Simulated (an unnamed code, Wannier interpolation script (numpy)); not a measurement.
**honeycomb sheet of AsBi: spin Hall conductivity from Wannier functions**

How well does honeycomb sheet of AsBi turn a charge current into a spin current?

Calculated with the unnamed code; PBE, plane waves, spinors with spin–orbit coupling; Wannier interpolation.

## 1. The starting structure

The cell holds 2 atoms: 1 As and 1 Bi. Cell: a = 3.938 Å, b = 3.938 Å, c = 14.400 Å, α = 90.0°, β = 90.0°, γ = 120.0°. own sheet built from covalent radii, 13 A of vacuum; start for a relaxation. Vacuum lies along c.

 

## 2. Coarse relaxation

The built sheet is only a guess, so atoms and in-plane cell are relaxed first, cheaply: no spin–orbit coupling and a coarse mesh. The height of the cell is held.

Input file input.yaml:

```yaml
crystal:
  lattice:
    - [3.937855, 0.0, 0.0]
    - [-1.968927, 3.410282, 0.0]
    - [0.0, 0.0, 14.4]
  atoms:
    - { symbol: As, position: [0.33333333, 0.66666667, 0.54861111] }
    - { symbol: Bi, position: [0.66666667, 0.33333333, 0.45138889] }
kpoints:
  mp_grid: { grid: [5, 5, 1] }
scf:
  occupations: { method: fermi_dirac, width: 0.05 }
  max_iter: 100
  lower_state_search: "off"
hamiltonian:
  xc: pbe
  pseudopotentials: { kind: paw, paw: { folder: soft_1 } }
relax:
  adjacent_minimum: "off"
  f_tol: 0.05
  max_steps: 40
  cell: { fix: [c, alpha, beta] }
```

Run with:

```
dft run input.yaml --threads 4 --pin off --max-ram 10240MiB --backend cpu --events-out ev --progress --plain --runs-dir out
```

Numbers of over 12 decimals in the logs are rounded to 6 here.

The program printed:

```text
Engine: dft, aarch64-unknown-linux-gnu
Pseudopotentials: kind: paw
Pseudopotential: As, paw, valence charge 15, recommended cutoff 420 eV (normal), soft_1/As.paw
Pseudopotential: Bi, paw, valence charge 15, recommended cutoff 420 eV (normal), soft_1/Bi.paw
Functional definition: PBE
  parameter kappa = 0.804
  parameter beta = 0.066725
  exchange = pbe_x(kappa = kappa, mu = beta*pi^2/3)
[...]
--- Relaxed structure (4 steps of the walk, 3 accepted, 1 SCFs on fresh bases) ---
  F+E_penalty+E_count = -17255.13878852 eV   max|allowed force component| = 2.462e-2 eV/Å   (the final SCF, on the basis selected at the relaxed cell)
  cell:  # Å, volume = 200.6399 Å³
    - [4.011087, -2.9404364914837196e-7, 0]
    - [-2.005543, 3.473704, 0]
    - [0, 0, 14.4]
  atoms:
    - { symbol: As, position: [0.333333, 0.666667, 0.553680] }
    - { symbol: Bi, position: [0.666667, 0.333333, 0.446320] }
[key lines of the parts left out:]
SCF converged after 7 iterations
Free energy (F): -17255.138789 eV
Fermi energy:    -0.268845 eV
P = ⅓ Tr σ = -0.0035 GPa (-0.035 kbar)
```

Run time: 3.3 s. Hardware: 4 threads of Arm Neoverse V1, shared host; peak memory 0.42 GiB.

The steps of the relaxation:

```csv
step,energy less that of the first step (eV),largest force component (eV/Å),pressure (GPa),volume (Å³)
1,0.0000,1.7729,1.91,193.38
2,0.0738,1.8885,-1.22,195.36
3,-0.1582,0.2198,-0.12,199.95
4,-0.1610,0.0245,0.00,200.64
5*,-0.1612,0.0246,0.00,200.64
```

Relaxation steps marked * repeat the geometry before them on a plane-wave basis chosen anew for their cell, so energy and pressure can jump there. Relaxation step 2 was tried and not accepted.

The run keeps the 6 symmetry operations that it works with, so distortions that break them were not tested.

```
cell as run  before  after  change
      a (Å)   3.938  4.011  +1.9 %
      b (Å)   3.938  4.011  +1.9 %
```

The atoms that moved most (Å, along periodic axes as changes of fractional coordinates times the final cell, across vacuum about the mean position):

```
atom     dx     dy      dz  length
 As1  0.000  0.000   0.073   0.073
 Bi2  0.000  0.000  -0.073   0.073
```

Final coordinates:

```xyz
2
Lattice="4.0111 0.0000 0.0000 -2.0055 3.4737 0.0000 0.0000 0.0000 14.4000" Properties=species:S:1:pos:R:3
As    0.0000    2.3158    7.9730
Bi    2.0055    1.1579    6.4270
```

## 3. Relaxation

A finer mesh and a tighter force limit carry the relaxation on; a new start also renews the basis for the changed cell.

input.yaml, the sections that differ from step 2:

```yaml
crystal:
  lattice:
    - [4.0110873315, -2.94e-07, 0.0]
    - [-2.0055434111, 3.4737036729, 0.0]
    - [0.0, 0.0, 14.4]
  atoms:
    - { symbol: As, position: [0.3333333333, 0.6666666667, 0.5536803258] }
    - { symbol: Bi, position: [0.6666666667, 0.3333333333, 0.4463196742] }
kpoints:
  mp_grid: { grid: [7, 7, 1] }
relax:
  adjacent_minimum: "off"
  f_tol: 0.01
  max_steps: 60
  cell: { fix: [c, alpha, beta] }
# scf, hamiltonian: as in step 2
```

The program printed:

```text
[...]
Crystal: 2 atoms, lattice volume = 200.640 Å³
Basis set: ecut = 420 eV, 3901 PW (Γ), exchange–correlation on 54×54×200 points (8 copies of the dense FFT grid, shifted against one another)
Bands: 19, of which v1, the nominal top of the filled ones, is band 15 counted from 1 (14 counted from 0)
Symmetry: 6 space group operations
[...]
k-points: 8 of 49 (time reversal used)
[...]
-0.000000      -0.005178      -0.000000
       -0.000000      -0.000000       0.003485
  P = ⅓ Tr σ = -0.0023 GPa (-0.023 kbar)
--- Relaxed structure (2 steps of the walk, 2 accepted, 1 SCFs on fresh bases) ---
[...]
cell:  # Å, volume = 199.8971 Å³
    - [4.003655, -2.9347744547109193e-7, 0]
    - [-2.001827, 3.467267, 0]
    - [0, 0, 14.4]
  atoms:
    - { symbol: As, position: [0.333333, 0.666667, 0.553707] }
    - { symbol: Bi, position: [0.666667, 0.333333, 0.446293] }
[key lines of the parts left out:]
SCF converged after 6 iterations
Free energy (F): -17255.178354 eV
Fermi energy:    -0.252278 eV
```

Elapsed: 2.3 s, on 4 threads; peak memory 0.43 GiB.

The steps of the relaxation:

```csv
step,energy less that of the first step (eV),largest force component (eV/Å),pressure (GPa),volume (Å³)
1,0.0000,0.0108,-0.05,200.64
2,-0.0002,0.0065,0.00,199.90
3*,-0.0002,0.0065,0.00,199.90
```

Relaxation steps marked * repeat the geometry before them on a plane-wave basis chosen anew for their cell, so energy and pressure can jump there.

The run keeps the 6 symmetry operations that it works with, so distortions that break them were not tested.

```
cell as run  before  after  change
      a (Å)   4.011  4.004  -0.2 %
      b (Å)   4.011  4.004  -0.2 %
```

The relaxed structure:

```xyz
2
Lattice="4.0037 0.0000 0.0000 -2.0018 3.4673 0.0000 0.0000 0.0000 14.4000" Properties=species:S:1:pos:R:3
As    0.0000    2.3115    7.9734
Bi    2.0018    1.1558    6.4266
```

## 4. The state with spin–orbit coupling

Without spin–orbit coupling the spin Hall conductivity of a non-magnetic crystal vanishes, so the run uses two-component states. It also sets the energy scale for the windows of the Wannier step. A path through the zone is solved too, as a test for the model.

Input file input.yaml:

```yaml
crystal:
  lattice:
    - [4.0036550999, -2.935e-07, 0.0]
    - [-2.0018272958, 3.4672671713, 0.0]
    - [0.0, 0.0, 14.4]
  atoms:
    - { symbol: As, position: [0.3333333333, 0.6666666667, 0.5537072082] }
    - { symbol: Bi, position: [0.6666666667, 0.3333333333, 0.4462927918] }
kpoints:
  mp_grid: { grid: [6, 6, 1] }
  band_path:
    path:
      - [0.0, 0.0, 0.0]
      - [0.5, 0.0, 0.0]
      - [0.3333333333, 0.3333333333, 0.0]
      - [0.0, 0.0, 0.0]
    npoints: 15
scf:
  occupations: { method: fermi_dirac, width: 0.05 }
  n_extra_bands: 8
  max_iter: 120
  lower_state_search: "off"
hamiltonian:
  xc: pbe
  pseudopotentials: { kind: paw_fr, paw: { folder: soft_1 } }
magnetization:
  noncollinear: true
  spin_orbit: true
output:
  write_bands: true
  eigenvalues: true
checkpoint:
  write: ck
```

The program printed:

```text
[...]
non-collinear run that drives no moment, with spin-orbit: no starting moment large enough to seed its density (crystal.atoms[].spin), no starting occupations that ask for one, no magnetisation constraint and no magnetic field, so the semilocal B_xc is pinned to zero
Crystal: 2 atoms, lattice volume = 199.897 Å³
Basis set: ecut = 420 eV, 3901 PW (Γ)
Bands: 38, of which v1, the nominal top of the filled ones, is band 30 counted from 1 (29 counted from 0)
Symmetry: 6 space group operations + 6 with time reversal
[...]
k-points: 7 of 36 (time reversal used)
Projection manifold: j_resolved (fully-relativistic pseudo-atomic orbitals)
[...]
SCF iter   1: F=—  HF=-17297.335565 eV  |F-HF|=—  |Δ(HF+E_count)|=         —  Δρ=1.34e-2  dr2=1.09e0  dr2_m=0.00e0 (ungated)  ethr=3.10e-3  |M|=0.00e0 ∫|m|=0.00e0 μB  |m|>n=0.0e0 m-floor=0.0e0 τ_xc=0.0e0  β_m=0.30  ⟨swp⟩=11.1  Hψ=1544  notcnv=0  defer=1
[...]
spin=Noncollinear: Resta preconditioning applied to the charge; magnetization (m_x, m_y, m_z) channels mix plain (no charge-response kernel on spin).
SCF iter   2: F=—  HF=-17297.187931 eV  |F-HF|=—  |Δ(HF+E_count)|=   1.48e-1  Δρ=8.07e-3  dr2=1.67e-1  dr2_m=0.00e0 (ungated)  ethr=3.10e-3  |M|=0.00e0 ∫|m|=0.00e0 μB  |m|>n=0.0e0 m-floor=0.0e0 τ_xc=0.0e0  β_m=0.32  ⟨swp⟩=3.0  Hψ=405  notcnv=0  defer=14
[...]
SCF iter   8: F=-17297.161779 eV  HF=-17297.161779 eV  |F-HF|=4.89e-8  |Δ(HF+E_count)|=   3.08e-7  Δρ=4.52e-6  dr2=3.82e-8  dr2_m=0.00e0 (ungated)  ethr=3.33e-10  |M|=0.00e0 ∫|m|=0.00e0 μB  |m|>n=0.0e0 m-floor=0.0e0 τ_xc=0.0e0  ⟨swp⟩=13.3  Hψ=1068  notcnv=0
SCF 1 converged in 8 iterations: F = -17297.161779 eV  dr2 = 3.82e-8
[...]
NSCF: frozen V_eff on 46 k-points
SCF converged after 8 iterations
Magnetization: |M| = 0.0000 μB,  M = (+0.0000, +0.0000, +0.0000) μB
Absolute magnetization: 0.0000 μB (∫|m|)
  site 0: m = (+0.0000, +0.0000, +0.0000) μB, |m| = 0.0000 μB  (R = 1.15 Å)
  site 1: m = (+0.0000, +0.0000, +0.0000) μB, |m| = 0.0000 μB  (R = 1.15 Å)
Free energy (F): -17297.161779 eV
[...]
Internal energy: -17297.161742 eV  (E = F + TS)
E sigma→0 (E₀):  -17297.161761 eV
Entropy (-TS):   -0.000037 eV (-0.019 meV/atom)
Fermi energy:    -0.148180 eV
[...]
--- Band table (eV; the first three rows and the last of 7) ---
  k-point 0: bands = [... 26 lower, -0.8469, -0.8469, -0.5046, -0.5046, 0.2123, 0.2123, 1.8954, 1.8954, ... 4 higher]
  k-point 1: bands = [... 26 lower, -1.8100, -1.4307, -0.9947, -0.9903, 0.7966, 0.9417, 1.8644, 2.4979, ... 4 higher]
  k-point 2: bands = [... 26 lower, -2.4736, -2.0990, -1.5439, -1.4475, 0.3896, 0.7118, 2.1242, 2.6882, ... 4 higher]
  k-point 6: bands = [... 26 lower, -3.3063, -2.4949, -2.4904, -2.4328, 0.7727, 1.1992, 2.2729, 2.9466, ... 4 higher]
```

Wall time 13 s (4 threads); peak memory 0.88 GiB; 51 s of CPU time.

In the SCF lines HF is the Harris–Foulkes energy and dr2 the Hartree energy of the density residual, in eV; the loop may stop once dr2 is under the threshold and the program's other checks hold. Hψ counts applications of the Hamiltonian.

Read from the output:

- Fermi energy: -0.1482 eV
- gap, the smaller of mesh and path: 0.716 eV

The run, held to time reversal, converged; its Fermi energy lies at -0.15 eV on this program's zero.

## 5. Topological invariants

The run restarts from the converged density, follows the filled states over planes of the zone, and reads parities where the symmetry of the state allows it.

input.yaml, the sections that differ from step 4:

```yaml
kpoints:
  mp_grid: { grid: [6, 6, 1] }
checkpoint:
  read: ck
output:
  topological_invariants: true
# crystal, scf, hamiltonian, magnetization: as in step 4
```

The program printed:

```text
[...]
Crystal: 2 atoms, lattice volume = 199.897 Å³
Basis set: ecut = 420 eV, 3901 PW (Γ)
Bands: 38, of which v1, the nominal top of the filled ones, is band 30 counted from 1 (29 counted from 0)
Symmetry: 6 space group operations + 6 with time reversal
[...]
k-points: 7 of 36 (time reversal used)
[...]
--- Topological invariants of the lowest 30 bands, as many as the electrons (of this functional, at the state reached) ---
  two sampled axes: the sheet's index is ν = 0
  bands 30 and 31 are separated throughout the plane, as estimated from the states at the SCF's k-points
  smallest direct gap kept (no minimum is searched for): 0.7168 eV, known to 4.4e-4 eV, at k = (0.0000, 0.0000, 0.0000) in reciprocal vectors
  plane       ν
  k3 = 0      0
[key lines of the parts left out:]
Converged-ψ floor refinement (derivative, response, wavefunction or occupation consumer): ⟨swp⟩=6.4  Hψ=1908  notcnv=0
SCF converged after 3 iterations
Magnetization: |M| = 0.0000 μB,  M = (+0.0000, +0.0000, +0.0000) μB
Free energy (F): -17297.161779 eV
Fermi energy:    -0.148079 eV
```

It took 12 s on 4 threads; peak memory 0.93 GiB.

Planes of the zone:

| normal | place | result |
| --- | --- | --- |
| b3 | centre | ν = 0 |

The Z₂ index is 0: no edge states are protected by time reversal.

(Continued in part 2 of 2.)

[Logs and program files are shortened in this print: banners, set-up blocks, solver, clock and traceback lines can be left out without a mark of their own.]

[Logs are printed without paths, hosts, clocks, repeated set-up lines and the standing remarks that a program may print on its own settings, such as how far it seeks lower states.]

[Hosts, paths, dates, database ids (printed as entryN), source tags and the programs' standing remarks are cut or masked in the printed files.]

[Where a cell is said to come from a database of computed structures, the database is the Materials Project.]

[Lattice constants of own cells that a recipe calls measured were typed without a cited source.]
